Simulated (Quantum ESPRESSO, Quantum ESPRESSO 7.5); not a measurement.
**H-GeGe-H chair, 1 layer: a series in biaxial strain**

Aim: how the results for H-GeGe-H chair, 1 layer change with biaxial strain.

Method: plane-wave DFT, PBE, GBRV ultrasoft pseudopotentials, in Quantum ESPRESSO 7.5.

### Step 1. Starting point

The cell holds 4 atoms: 2 H and 2 Ge. Cell: a = 3.960 Å, b = 3.960 Å, c = 18.820 Å, α = 90.0°, β = 90.0°, γ = 120.0°. Vacuum lies along c.

Set-up: Cell and atoms are first relaxed; each strained cell is then held and the atoms relax in it. A periodic run with 15 Å of vacuum in the starting cell gives the vacuum levels, and bands follow along a path.

Members -2, -1, 0, 1 and 2 took the same steps and show in the table alone.

This sheet is a model structure: its symmetry is held, and its stability is not tested here.

### Step 2. Variable-cell relaxation of the reference

What the set-up leaves free in this member is relaxed.

ref.relax.in reads:

```
&control
  prefix = 'ref.relax'
  outdir = './out'
  pseudo_dir = './pseudo'
  nstep = 80
  forc_conv_thr = 0.0004
  calculation = 'vc-relax'
  etot_conv_thr = 1e-06
/
&system
  ibrav = 0
  nat = 4
  ntyp = 2
  ecutwfc = 50
  ecutrho = 250
  occupations = 'smearing'
  smearing = 'fd'
  degauss = 0.004
/
&electrons
  conv_thr = 1e-09
  mixing_beta = 0.4
  electron_maxstep = 120
  mixing_mode = 'plain'
/
&ions
/
&cell
  cell_dofree = '2Dxy'
  press_conv_thr = 0.3
/
ATOMIC_SPECIES
  H   1.0080  h_pbe_v1.4.uspp.F.UPF
  Ge  72.6300  ge_pbe_v1.4.uspp.F.UPF
CELL_PARAMETERS angstrom
  3.96000000000000 0.00000000000000 0.00000000000000
  -1.98000000000000 3.42946059898638 0.00000000000000
  0.00000000000000 0.00000000000000 18.82000000000000
ATOMIC_POSITIONS crystal
  H   0.666666666700 0.333333333300 0.398512221041
  Ge  0.666666666700 0.333333333300 0.478746014878
  Ge  0.333333333300 0.666666666700 0.521253985122
  H   0.333333333300 0.666666666700 0.601487778959
K_POINTS automatic
  12 12 1 0 0 0
```

Run with:

```sh
$ OMP_NUM_THREADS=1 mpirun -n 4 pw.x -nk 4 -in ref.relax.in > ref.relax.out
```

What it wrote:

```text
Program PWSCF v.7.5 starts
[citation notice left out]

     Parallel version (MPI & OpenMP), running on       4 processor cores
     Number of MPI processes:                 4
     Threads/MPI process:                     1

     MPI processes distributed on     1 nodes
[...]
Current dimensions of program PWSCF are:
     Max number of different atomic species (ntypx) = 10
     Max number of k-points (npk) =  40000
     Max angular momentum in pseudopotentials (lmaxx) =  4
     Message from routine setup:
     using ibrav=0 with symmetry is DISCOURAGED, use correct ibrav instead

     K-points division:     npool     =       4
     Subspace diagonalization in iterative solution of the eigenvalue problem:
     a serial algorithm will be used

     G-vector sticks info
     --------------------
     sticks:   dense  smooth     PW     G-vecs:    dense   smooth      PW
     Sum         955     769    223               115073    82373   12861

     Using Slab Decomposition

     bravais-lattice index     =            0
     lattice parameter (alat)  =       7.4833  a.u.
     unit-cell volume          =    1724.7940 (a.u.)^3
     number of atoms/cell      =            4
     number of atomic types    =            2
     number of electrons       =        30.00
     number of Kohn-Sham states=           19
     kinetic-energy cutoff     =      50.0000  Ry
     charge density cutoff     =     250.0000  Ry
     scf convergence threshold =      1.0E-09
     mixing beta               =       0.4000
     number of iterations used =            8  plain     mixing
     energy convergence thresh.=      1.0E-06
     force convergence thresh. =      4.0E-04
     press convergence thresh. =      3.0E-01
     Exchange-correlation=  SLA  PW   PBX  PBC
                           (   1   4   3   4   0   0   0)
     nstep                     =           80

     celldm(1)=   7.483315  celldm(2)=   0.000000  celldm(3)=   0.000000
     celldm(4)=   0.000000  celldm(5)=   0.000000  celldm(6)=   0.000000

     crystal axes: (cart. coord. in units of alat)
               a(1) = (   1.000000   0.000000   0.000000 )
               a(2) = (  -0.500000   0.866025   0.000000 )
               a(3) = (   0.000000   0.000000   4.752525 )

     reciprocal axes: (cart. coord. in units 2 pi/alat)
               b(1) = (  1.000000  0.577350 -0.000000 )
               b(2) = (  0.000000  1.154701  0.000000 )
               b(3) = (  0.000000 -0.000000  0.210414 )

     PseudoPot. # 1 for H  read from file:
     ./pseudo/h_pbe_v1.4.uspp.F.UPF
     Pseudo is Ultrasoft, Zval =  1.0
     Generated by new atomic code, or converted to UPF format
     Using radial grid of  615 points,  2 beta functions with:
                l(1) =   0
                l(2) =   0
     Q(r) pseudized with  8 coefficients,  rinner =    0.700

     PseudoPot. # 2 for Ge read from file:
     ./pseudo/ge_pbe_v1.4.uspp.F.UPF
     Pseudo is Ultrasoft + core correction, Zval = 14.0
     Generated by new atomic code, or converted to UPF format
     Using radial grid of  873 points,  6 beta functions with:
                l(1) =   0
                l(2) =   0
                l(3) =   1
                l(4) =   1
                l(5) =   2
                l(6) =   2
     Q(r) pseudized with  8 coefficients,  rinner =    1.400   1.400   1.400
                                                       1.400   1.400

     atomic species   valence    mass     pseudopotential
     H                 1.00     1.00800     H ( 1.00)
     Ge               14.00    72.63000     Ge( 1.00)

     12 Sym. Ops., with inversion, found

   Cartesian axes

     site n.     atom                  positions (alat units)
         1        H      tau(   1) = (   0.5000000   0.2886751   1.8939394  )
         2        Ge     tau(   2) = (   0.5000000   0.2886751   2.2752525  )
         3        Ge     tau(   3) = (  -0.0000000   0.5773503   2.4772727  )
         4        H      tau(   4) = (  -0.0000000   0.5773503   2.8585859  )

     number of k points=    19  Fermi-Dirac smearing, width (Ry)=  0.0040
                       cart. coord. in units 2pi/alat
        k(    1) = (   0.0000000   0.0000000   0.0000000), wk =   0.0138889
        k(    2) = (   0.0000000   0.0962250   0.0000000), wk =   0.0833333
        k(    3) = (   0.0000000   0.1924501   0.0000000), wk =   0.0833333
        k(    4) = (   0.0000000   0.2886751   0.0000000), wk =   0.0833333
        k(    5) = (   0.0000000   0.3849002   0.0000000), wk =   0.0833333
        k(    6) = (   0.0000000   0.4811252   0.0000000), wk =   0.0833333
        k(    7) = (   0.0000000  -0.5773503   0.0000000), wk =   0.0416667
        k(    8) = (   0.0833333   0.1443376   0.0000000), wk =   0.0833333
        k(    9) = (   0.0833333   0.2405626   0.0000000), wk =   0.1666667
        k(   10) = (   0.0833333   0.3367877   0.0000000), wk =   0.1666667
[...]
k(   19) = (   0.3333333   0.5773503   0.0000000), wk =   0.0277778

     Dense  grid:   115073 G-vectors     FFT dimensions: (  40,  40, 180)

     Smooth grid:    82373 G-vectors     FFT dimensions: (  36,  36, 162)

     Estimated max dynamical RAM per process >     189.05 MB

     Estimated total dynamical RAM >     671.93 MB

     Initial potential from superposition of free atoms

     starting charge      29.9982, renormalised to      30.0000

     negative rho (up, down):  2.027E-04 0.000E+00
     Starting wfcs are   20 randomized atomic wfcs

     total cpu time spent up to now is        1.4 secs

     per-process dynamical memory:    88.0 Mb

     Self-consistent Calculation

     iteration #  1     ecut=    50.00 Ry     beta= 0.40
     Davidson diagonalization with overlap
     ethr =  1.00E-02,  avg # of iterations =  3.3

     Threshold (ethr) on eigenvalues was too large:
     Diagonalizing with lowered threshold

     Davidson diagonalization with overlap
     ethr =  4.53E-04,  avg # of iterations =  1.4

     negative rho (up, down):  2.777E-04 0.000E+00

     total cpu time spent up to now is        4.9 secs

     total energy              =    -429.60860764 Ry
     estimated scf accuracy    <       0.14008405 Ry

     iteration #  2     ecut=    50.00 Ry     beta= 0.40
[...]
negative rho (up, down):  3.655E-04 0.000E+00

[...]
total energy              =    -429.59763541 Ry
     estimated scf accuracy    <       0.03568479 Ry

     iteration #  3     ecut=    50.00 Ry     beta= 0.40
[...]
negative rho (up, down):  3.820E-04 0.000E+00

[...]
ATOMIC_POSITIONS (crystal)
H                0.6666666667        0.3333333333        0.3974902351
Ge               0.6666666667        0.3333333333        0.4798054888
Ge               0.3333333333        0.6666666667        0.5201945112
H                0.3333333333        0.6666666667        0.6025097649

[...]
NEW-OLD atomic charge density approx. for the potential
     New effective cutoffs (rho, wfc):  249.58   50.00

     negative rho (up, down):  4.227E-04 0.000E+00

     total cpu time spent up to now is       39.7 secs

     per-process dynamical memory:    92.1 Mb

     Self-consistent Calculation

     iteration #  1     ecut=    50.00 Ry     beta= 0.40
     Davidson diagonalization with overlap
     ethr =  1.00E-06,  avg # of iterations =  4.9

     Threshold (ethr) on eigenvalues was too large:
     Diagonalizing with lowered threshold

     Davidson diagonalization with overlap
     ethr =  9.33E-08,  avg # of iterations =  2.0

     negative rho (up, down):  4.199E-04 0.000E+00

     total cpu time spent up to now is       44.4 secs

     total energy              =    -429.60313992 Ry
     estimated scf accuracy    <       0.00002754 Ry

[...]
iteration #  6     ecut=    50.00 Ry     beta= 0.40
[...]
negative rho (up, down):  4.171E-04 0.000E+00

[...]
End of self-consistent calculation

[...]
the Fermi energy is    -1.6959 ev

!    total energy              =    -429.60314187 Ry
     estimated scf accuracy    <          6.7E-11 Ry
     smearing contrib. (-TS)   =      -0.00000001 Ry
     internal energy E=F+TS    =    -429.60314186 Ry

     The total energy is F=E-TS. E is the sum of the following terms:
     one-electron contribution =   -1296.62719921 Ry
     hartree contribution      =     664.15862676 Ry
     xc contribution           =    -117.99257227 Ry
     ewald contribution        =     320.85800286 Ry

     convergence has been achieved in   6 iterations

     negative rho (up, down):  4.171E-04 0.000E+00

     Forces acting on atoms (cartesian axes, Ry/au):

     atom    1 type  1   force =     0.00000000    0.00000000   -0.00012211
     atom    2 type  2   force =    -0.00000000   -0.00000000   -0.00355402
     atom    3 type  2   force =     0.00000000    0.00000000    0.00355402
     atom    4 type  1   force =     0.00000000    0.00000000    0.00012211

     Total force =     0.005029     Total SCF correction =     0.000052

     Computing stress (Cartesian axis) and pressure

     negative rho (up, down):  4.171E-04 0.000E+00
          total   stress  (Ry/bohr**3)                   (kbar)     P=        5.58
   0.00005586   0.00000000   0.00000000            8.22        0.00        0.00
   0.00000000   0.00005586   0.00000000            0.00        8.22        0.00
   0.00000000   0.00000000   0.00000215            0.00        0.00        0.32

     Energy error            =      5.4E-04 Ry
     Gradient error          =      3.6E-03 Ry/Bohr
     Cell gradient error     =      8.2E+00 kbar

     number of scf cycles    =   3
     number of bfgs steps    =   2

     enthalpy           old  =    -429.6025993642 Ry
     enthalpy           new  =    -429.6031418691 Ry

     CASE: enthalpy          _new < enthalpy          _old

     new trust radius        =       0.0206521991 bohr
     new conv_thr            =            8.9E-11 Ry

     new unit-cell volume =   1745.91804 a.u.^3 (   258.71836 Ang^3 )
     density =      0.94527 g/cm^3

CELL_PARAMETERS (angstrom)
   3.984175861  -0.000000000   0.000000000
  -1.992087930   3.450397509   0.000000000
   0.000000000   0.000000000  18.820000000

ATOMIC_POSITIONS (crystal)
H                0.6666666667        0.3333333333        0.3972736305
Ge               0.6666666667        0.3333333333        0.4798967388
Ge               0.3333333333        0.6666666667        0.5201032612
H                0.3333333333        0.6666666667        0.6027263695

[...]
NEW-OLD atomic charge density approx. for the potential
     New effective cutoffs (rho, wfc):  249.38   50.00

     negative rho (up, down):  4.239E-04 0.000E+00

     total cpu time spent up to now is       55.3 secs

     per-process dynamical memory:    92.1 Mb

[...]
!    total energy              =    -429.60354302 Ry
[...]
Total force =     0.009766     Total SCF correction =     0.000022
[...]
number of bfgs steps    =   3
[...]
new trust radius        =       0.0309782986 bohr
[...]
!    total energy              =    -429.60404214 Ry
[...]
Total force =     0.012576     Total SCF correction =     0.000026
[...]
number of bfgs steps    =   4
[...]
new trust radius        =       0.0464674479 bohr
[...]
!    total energy              =    -429.60459317 Ry
[...]
Total force =     0.012618     Total SCF correction =     0.000022
[...]
number of bfgs steps    =   5
[...]
new trust radius        =       0.0595227105 bohr
[...]
!    total energy              =    -429.60496137 Ry
[...]
Total force =     0.009095     Total SCF correction =     0.000021
[...]
number of bfgs steps    =   6
[...]
new trust radius        =       0.0143017828 bohr
[...]
!    total energy              =    -429.60503986 Ry
[...]
Total force =     0.006640     Total SCF correction =     0.000004
[...]
number of bfgs steps    =   7
[...]
new trust radius        =       0.0128849666 bohr
[...]
!    total energy              =    -429.60512705 Ry
[...]
Total force =     0.005938     Total SCF correction =     0.000015
[...]
number of bfgs steps    =   8
[...]
new trust radius        =       0.0114152379 bohr
[...]
!    total energy              =    -429.60518098 Ry
[...]
Total force =     0.006146     Total SCF correction =     0.000030
[...]
number of bfgs steps    =   9
[...]
new trust radius        =       0.0109340485 bohr
[...]
!    total energy              =    -429.60522429 Ry
[...]
Total force =     0.004069     Total SCF correction =     0.000041
[...]
number of bfgs steps    =  10
[...]
new trust radius        =       0.0048895130 bohr
[...]
Self-consistent Calculation

     iteration #  1     ecut=    50.00 Ry     beta= 0.40
     Davidson diagonalization with overlap
     ethr =  1.00E-06,  avg # of iterations =  3.0

     Threshold (ethr) on eigenvalues was too large:
     Diagonalizing with lowered threshold

     Davidson diagonalization with overlap
     ethr =  6.50E-09,  avg # of iterations =  3.0

     negative rho (up, down):  4.064E-04 0.000E+00

     total cpu time spent up to now is      192.2 secs

     total energy              =    -429.60523605 Ry
     estimated scf accuracy    <       0.00000182 Ry

[...]
iteration #  6     ecut=    50.00 Ry     beta= 0.40
[...]
negative rho (up, down):  4.056E-04 0.000E+00

[...]
End of self-consistent calculation

          k = 0.0000 0.0000 0.0000 ( 10395 PWs)   bands (ev):

   -26.6516 -26.6516 -26.5858 -26.5858 -26.5674 -26.5198 -26.4203 -26.4203
   -26.4030 -26.4030 -13.7267  -8.8606  -5.1138  -2.6675  -2.6675  -1.6380
     1.1570   1.4709   1.4709

          k = 0.0000 0.0937 0
[key lines of the parts left out:]
total energy              =    -429.60523607 Ry
the Fermi energy is    -2.1102 ev
```

The job ended after 4.4 min (4 MPI ranks of Arm Neoverse V1, shared host; peak memory 0.8 GiB; 17 min of CPU time).

Step by step:

| step | energy less that of the first step (eV) | largest force (eV/Å) | volume (Å³) |
| --- | --- | --- | --- |
| 1 | 0.0000 | 0.7253 | 255.59 |
| 2 | -0.0258 | 0.1726 | 256.28 |
| 3 | -0.0332 | 0.0914 | 257.44 |
| 4 | -0.0387 | 0.1595 | 258.72 |
| 5 | -0.0455 | 0.1809 | 260.64 |
| 6 | -0.0530 | 0.1777 | 263.54 |
| 7 | -0.0580 | 0.1621 | 267.27 |
| 8 | -0.0590 | 0.1169 | 268.17 |
| 9 | -0.0602 | 0.1019 | 268.93 |
| 10 | -0.0610 | 0.1110 | 269.17 |
| 11 | -0.0615 | 0.0668 | 269.30 |
| 12 | -0.0617 | 0.0194 | 269.38 |
| 13 | -0.0617 | 0.0025 | 269.44 |
| 14 | -0.0617 | 0.0001 | 269.46 |
| 15 | -0.0635 | 0.0002 | 269.46 |

| cell as run | before | after | change |
| --- | --- | --- | --- |
| a (Å) | 3.960 | 4.066 | +2.7 % |
| b (Å) | 3.960 | 4.066 | +2.7 % |

The atoms that moved most (Å, along periodic axes as changes of fractional coordinates times the final cell, across vacuum about the mean position):

| atom | dx | dy | dz | length |
| --- | --- | --- | --- | --- |
| Ge2 | 0.000 | 0.000 | 0.032 | 0.032 |
| Ge3 | 0.000 | 0.000 | -0.032 | 0.032 |
| H1 | 0.000 | 0.000 | -0.009 | 0.009 |
| H4 | 0.000 | 0.000 | 0.009 | 0.009 |

 The last row is no step: it is a fresh SCF in the final cell with a new plane-wave basis, -2 meV from the row before.

Read from the output:

- free energy: -5845.0788 eV
- Fermi energy: -2.136 eV

(Part 1 of 7 ends here.)

[Logs are printed without paths, hosts, clocks, repeated set-up lines and the standing remarks that a program may print on its own settings, such as how far it seeks lower states.]

[Hosts, paths, dates, database ids (printed as entryN), source tags and the programs' standing remarks are cut or masked in the printed files.]

[Maps of the electrostatic potential energy from the unnamed code leave out the sawtooth potential of an applied field or a dipole correction, so their vacuum need not be flat; planar profiles and work functions include it.]
